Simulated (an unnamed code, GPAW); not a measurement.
# 1T-PdTe2 monolayer: simulated STM images, part 2 of 3

Wanted: filled- and empty-state images of 1T-PdTe2 monolayer, with its work function.

GPAW 26.7.0 and the unnamed code; unnamed-code plane waves; layer without images along its normal, relaxation of atoms and in-plane cell (the session's first sound run).

So far, upper work function (eV): step 3 (the slab's potential) 4.54.

### Step 4. A second plane-wave code

A second program with its own datasets checks the number independently.

This step: unnamed-code plane waves; slab in vacuum with a dipole correction (unnamed code).

The input, input.yaml:

```yaml
crystal:
  lattice:
    - [4.0269449544, 0.0, 0.0]
    - [-2.0134724772, 3.4874366301, 0.0]
    - [0.0, 0.0, 28.8819959356]
  atoms:
    - { symbol: Te, position: [0.6666666667, 0.3333333333, 0.2731627803] }
    - { symbol: Pd, position: [0.0, 0.0, 0.3209784741] }
    - { symbol: Te, position: [0.3333333333, 0.6666666667, 0.3687941679] }
kpoints:
  mp_grid: { grid: [9, 9, 1] }
hamiltonian:
  xc: pbe
scf:
  occupations: { method: fermi_dirac, width: 0.05 }
efield:
  axis: 3
  dipole_correction: true
  ramp_width: 0.05
output:
  forces: true
  band_densities:
    - { e_range: [-2.0, 0] }
    - { e_range: [-1.0, 0] }
    - { e_range: [0, 1.5] }
  write_potential: true
  write_density: true
  volumetric_format: npy
```

On the command line:

```console
$ dft run input.yaml --threads 4 --pin off --max-ram 8192MiB --backend cpu --events-out ev --progress --plain --runs-dir out
```

Elapsed: 4.8 s, on 4 threads of Intel Xeon Platinum 8488C (Sapphire Rapids), shared host; peak memory 0.76 GiB; 18 s of CPU time.

This step gave:

- symmetry operations: 6
- upper work function: 4.524 eV
- lower work function: 4.525 eV
- dipole along the normal: 3.72e-5 e·Å
- dipole field: 1.66e-5 V/Å
- vacuum level above: 3.129 eV
- vacuum level below: 3.130 eV
- corrugation e range -2 0 4: 0.2966 Å
- decay e range -2 0: 1.196 Å⁻¹
- apparent barrier e range -2 0: 5.453 eV, hbar² kappa² / 2m (holds the in-plane momentum too)
- corrugation e range -1 0 4: 0.2347 Å
- decay e range -1 0: 1.129 Å⁻¹
- apparent barrier e range -1 0: 4.857 eV, hbar² kappa² / 2m (holds the in-plane momentum too)
- corrugation e range 0 1.5 4: 0.3156 Å
- decay e range 0 1.5: 1.142 Å⁻¹
- apparent barrier e range 0 1.5: 4.966 eV, hbar² kappa² / 2m (holds the in-plane momentum too)

The electrostatic potential energy of an electron (with the applied field's), less the Fermi level, planar mean by z:

z (Å), electrostatic potential energy of an electron (with the applied field's), less the Fermi level, planar mean (eV) and a bar from the least value:
```
        0       4.52 ##############################
        1       4.52 ##############################
        2       4.52 ##############################
        3       4.52 ##############################
        4       4.52 ##############################
        5       4.50 ##############################
        6       4.22 #############################
        7       0.06 ###################
        8       0.11 ###################
        9      -7.94 
       10      -5.72 #####
       11      -0.91 #################
       12       3.25 ###########################
       13       4.43 ##############################
       14       4.52 ##############################
       15       4.52 ##############################
       16       4.52 ##############################
       17       4.52 ##############################
       18       4.52 ##############################
       19       4.52 ##############################
       20       4.52 ##############################
       21       4.52 ##############################
       22       4.52 ##############################
       23       4.52 ##############################
       24       4.52 ##############################
       25       4.52 ##############################
       26       4.52 ##############################
       27       4.52 ##############################
       28       4.52 ##############################
```

The valence density, planar mean oscillates, so the rows of the table below give means over windows of 1 Å about each position, cut where the curve ends. Its maxima inside the range that stand out by 2 % of the span (Å: e/Å³): 7.9: 1.09, 9.2: 1.30, 10.7: 1.09. Its minima: 8.5: 0.514, 10.0: 0.525.

Table of valence density, planar mean by z; means over each step:

```csv
z (Å),"valence density, planar mean (e/Å³)"
4,8.3e-5
5,0.00109
6,0.0158
7,0.208
8,0.857
9,0.981
10,0.762
11,0.668
12,0.0636
13,0.00468
14,3.3e-4
15,2.6e-5
```

E_range_-2_0. Planar mean of the window's density against height over the top atom:

```csv
height over the top atom (Å),planar mean of the window's density (e/Å³)
1.50,0.0138
1.90,0.00564
2.10,0.00354
2.50,0.00138
2.70,8.6e-4
3.10,3.3e-4
3.30,2.1e-4
3.70,8.0e-5
3.90,4.9e-5
4.30,1.9e-5
4.50,1.2e-5
4.90,4.5e-6
5.10,2.8e-6
5.50,1.1e-6
5.70,6.5e-7
6.10,2.5e-7
6.30,1.5e-7
6.70,5.9e-8
6.90,3.6e-8
7.30,1.4e-8
7.50,8.6e-9
7.90,3.3e-9
```

Density over a1 and a2. Constant height 4 Å over the top atom, window e_range_-2_0.

Ten even steps from '0' (2.81 × 1e-5 e/Å³) to '9' (5.68 × 1e-5 e/Å³):
```
000011233455555554332110000
000112344556666554432110000
001223455667776655432210000
011234566778877665432110000
112345677888887765432111001
123456778899887765432111111
234567789999987765432111111
334567899999987654332111112
345678899999887654322111122
455678999999876554322111223
456788999998876543322222233
456788899888765443222222234
556778888877655432222222234
556677777766554332221222334
455667776655443322211222334
455566665554433222111222334
444555554443322221111222233
334444443333222211111222233
333333333222222111111222222
222222222222221111111222222
111211111112222222222221111
111111111112222222222211111
000001111112222222222111111
000000111122223332222111100
000000111223333333322111000
000001112233444443322111000
000001123344455444332110000
```
Columns: a1 from 0 to 0.963; rows upwards: a2 from 0 to 0.963.

Tip height over the top atom over a1 and a2. Constant current at the density 3.891e-05 e/Å^3, window e_range_-2_0.

Values in Å, 12 rows by 16 columns, each cell a mean:
```
3.86 3.89 3.92 3.97 4.00 4.04 4.06 4.07 4.06 4.05 4.02 3.99 3.95 3.91 3.87 3.86
3.90 3.94 3.98 4.03 4.06 4.09 4.10 4.10 4.09 4.07 4.03 3.99 3.95 3.91 3.88 3.88
3.95 3.99 4.04 4.08 4.10 4.12 4.13 4.12 4.10 4.07 4.03 3.99 3.95 3.91 3.90 3.91
4.00 4.04 4.08 4.11 4.13 4.14 4.14 4.12 4.10 4.06 4.02 3.98 3.95 3.93 3.93 3.95
4.03 4.07 4.10 4.12 4.14 4.14 4.13 4.11 4.08 4.04 4.00 3.96 3.94 3.94 3.96 3.99
4.04 4.07 4.10 4.11 4.12 4.11 4.10 4.07 4.04 4.01 3.97 3.95 3.94 3.95 3.97 4.00
4.04 4.06 4.07 4.08 4.08 4.07 4.05 4.03 4.00 3.97 3.95 3.94 3.94 3.95 3.98 4.01
4.01 4.02 4.03 4.03 4.03 4.02 4.00 3.98 3.96 3.94 3.93 3.93 3.94 3.95 3.97 3.99
3.97 3.97 3.97 3.97 3.97 3.96 3.95 3.95 3.94 3.93 3.93 3.93 3.94 3.94 3.95 3.96
3.92 3.92 3.92 3.92 3.93 3.93 3.94 3.94 3.95 3.95 3.95 3.95 3.94 3.93 3.93 3.92
3.87 3.87 3.88 3.90 3.92 3.94 3.96 3.97 3.98 3.98 3.97 3.96 3.94 3.92 3.90 3.88
3.85 3.86 3.88 3.91 3.95 3.98 4.00 4.02 4.02 4.02 4.00 3.98 3.95 3.91 3.88 3.86
```
Columns: a1 from 0 to 0.963; rows upwards: a2 from 0 to 0.963.

E_range_-1_0. Table of planar mean of the window's density by height over the top atom:

```csv
height over the top atom (Å),planar mean of the window's density (e/Å³)
1.50,0.00588
1.90,0.00264
2.10,0.00174
2.50,7.5e-4
2.70,4.9e-4
3.10,2.1e-4
3.30,1.3e-4
3.70,5.5e-5
3.90,3.5e-5
4.30,1.4e-5
4.50,8.9e-6
4.90,3.5e-6
5.10,2.2e-6
5.50,8.7e-7
5.70,5.5e-7
6.10,2.1e-7
6.30,1.3e-7
6.70,5.2e-8
6.90,3.2e-8
7.30,1.2e-8
7.50,7.8e-9
7.90,3.0e-9
```

Density over a1 and a2. Constant height 4 Å over the top atom, window e_range_-1_0.

Ten even steps from '_' (2.23 × 1e-5 e/Å³) to '@' (3.81 × 1e-5 e/Å³):
```
________....::----====++++++++++====----::....________
______....::--====++++********++++====--::....________
____....::--==++++****######****++++==--::....________
__....::--==++****############****++==--::....________
....::--==++****##%%%%%%%%%%##****++==--::....________
..::--==++**####%%%%@@@@%%%%####**++==--::............
::--==++****##%%@@@@@@@@@@%%##****++==--::............
----==++**##%%@@@@@@@@@@@@%%##**++==----::..........::
--==++**##%%%%@@@@@@@@@@%%%%##**++==--::::........::::
====++**##%%@@@@@@@@@@@@%%##**++====--::::......::::--
==++**####%%@@@@@@@@@@%%####**++==--::::........::::--
==++**####%%%%@@@@%%%%####**++==----::::......::::----
==++**####%%%%%%%%%%####**++==----::::........::::----
==++****############****++====--::::..........::::--==
==++++******##******++++==----::::............::::----
====++++********++++====----::::..............::::----
======++++++++++======----::::................::::----
----============------::::::..................::::::--
------------------::::::::....................::::::::
::::::::::::::::::::::..........................::::::
......................................................
......................................................
____________............::::::::::::::::............__
____________........::::::::::::::::::::::........____
____________......::::::------------::::::......______
____________....::::--------==--------::::....________
__________....::----================----::....________
```
Columns: a1 from 0 to 0.963; rows upwards: a2 from 0 to 0.963.

Tip height over the top atom over a1 and a2. Constant current at the density 2.798e-05 e/Å^3, window e_range_-1_0.

Values in Å, 12 rows by 16 columns, each cell a mean:
```
3.90 3.92 3.94 3.98 4.01 4.03 4.05 4.06 4.05 4.04 4.02 3.99 3.96 3.93 3.91 3.90
3.93 3.95 3.99 4.02 4.05 4.07 4.09 4.09 4.08 4.06 4.03 4.00 3.96 3.93 3.91 3.91
3.96 4.00 4.03 4.07 4.09 4.11 4.11 4.11 4.09 4.06 4.03 4.00 3.96 3.94 3.93 3.94
4.00 4.03 4.07 4.09 4.11 4.12 4.12 4.11 4.09 4.06 4.02 3.99 3.96 3.94 3.94 3.96
4.02 4.06 4.08 4.11 4.12 4.12 4.11 4.09 4.06 4.03 4.00 3.97 3.95 3.95 3.96 3.99
4.03 4.06 4.08 4.10 4.10 4.10 4.08 4.06 4.03 4.00 3.97 3.95 3.94 3.95 3.97 4.00
4.03 4.05 4.06 4.07 4.07 4.06 4.04 4.02 3.99 3.97 3.95 3.94 3.94 3.96 3.98 4.00
4.01 4.02 4.03 4.03 4.03 4.01 4.00 3.98 3.96 3.95 3.94 3.93 3.94 3.95 3.97 3.99
3.98 3.98 3.98 3.98 3.98 3.97 3.96 3.95 3.94 3.94 3.94 3.94 3.94 3.95 3.96 3.97
3.94 3.94 3.94 3.94 3.94 3.94 3.95 3.95 3.95 3.95 3.95 3.95 3.95 3.94 3.94 3.94
3.91 3.91 3.91 3.92 3.94 3.95 3.96 3.97 3.98 3.98 3.97 3.97 3.95 3.94 3.92 3.91
3.89 3.90 3.91 3.94 3.96 3.98 4.00 4.01 4.02 4.01 4.00 3.98 3.96 3.93 3.91 3.90
```
Columns: a1 from 0 to 0.963; rows upwards: a2 from 0 to 0.963.

E_range_0_1.5. Table of planar mean of the window's density by height over the top atom:

```csv
height over the top atom (Å),planar mean of the window's density (e/Å³)
1.50,0.0145
1.90,0.00644
2.10,0.00421
2.50,0.00177
2.70,0.00114
3.10,4.7e-4
3.30,3.0e-4
3.70,1.2e-4
3.90,7.7e-5
4.30,3.1e-5
4.50,1.9e-5
4.90,7.7e-6
5.10,4.8e-6
5.50,1.9e-6
5.70,1.2e-6
6.10,4.8e-7
6.30,3.0e-7
6.70,1.2e-7
6.90,7.6e-8
7.30,3.0e-8
7.50,1.9e-8
7.90,7.7e-9
```

(Continued in part 3 of 3.)

[Logs are printed without paths, hosts, clocks, repeated set-up lines and the standing remarks that a program may print on its own settings, such as how far it seeks lower states.]

[Hosts, paths, dates, database ids (printed as entryN), source tags and the programs' standing remarks are cut or masked in the printed files.]
